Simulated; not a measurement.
A ladder of settings on wurtzite SiC, size series (36 atoms). Symmetry: P6_3mc, No. 186, hexagonal system. The conventional cell has a = 3.076 Å, b = 3.076 Å, c = 5.048 Å, α = 90.00°, β = 90.00°, γ = 120.00°. Nearest to Si lie 4 C at 1.88 to 1.89 Å. Nearest to C lie 4 Si at 1.88 to 1.89 Å. wurtzite SiC (a = 3.076 A, c = 5.048 A), 3 x 3 x 1 conventional cells; ideal positions. Farther neighbours are not listed. The calculation used Kohn-Sham DFT, PBE, PAW (set soft_2), plane waves (and 2 further levels or steps), with cutoff 420 eV, 1×1×2 k-mesh, fixed occupations, threads 4, repeats 1×1×1, PAW set soft 2 in one of its runs. The free energy per atom is -443.4490 eV/atom and the density is 3.219 g/cm³. The pressure is 4.23 GPa and the r.m.s. force component is 0.1353 eV/Å. The spacing of highest filled and lowest empty level is 2.178 eV. The wall time of the 7 DFT runs is 2.6 min. It took 8 runs, 2.6 min in all on 4 threads of Arm Neoverse V1, shared host (the runs of this entry). Tightening the reference moves its forces by 0.0038 % with the preset high at the same cutoff, within the tolerance. No finished run tests a higher cutoff or a denser k-mesh on its own, so convergence there is open. Of the other numerical variants, support functions medium (0.34 %), cutoff 300 eV (0.58 %) and cutoff 350 eV (1.00 %) stay within 1 % of the reference; Γ point alone (180 %) lies over 1 %. The change to dispersion D3(BJ) moves the forces by 0.36 meV/Å r.m.s. (0.27 %). The program's warnings: structure snapped to symmetry. The geometry was built by rule and isn't relaxed at this level: its force components are 0.14 eV/Å r.m.s.

[Hosts, paths, dates, database ids (printed as entryN), source tags and the programs' standing remarks are cut or masked in the printed files.]
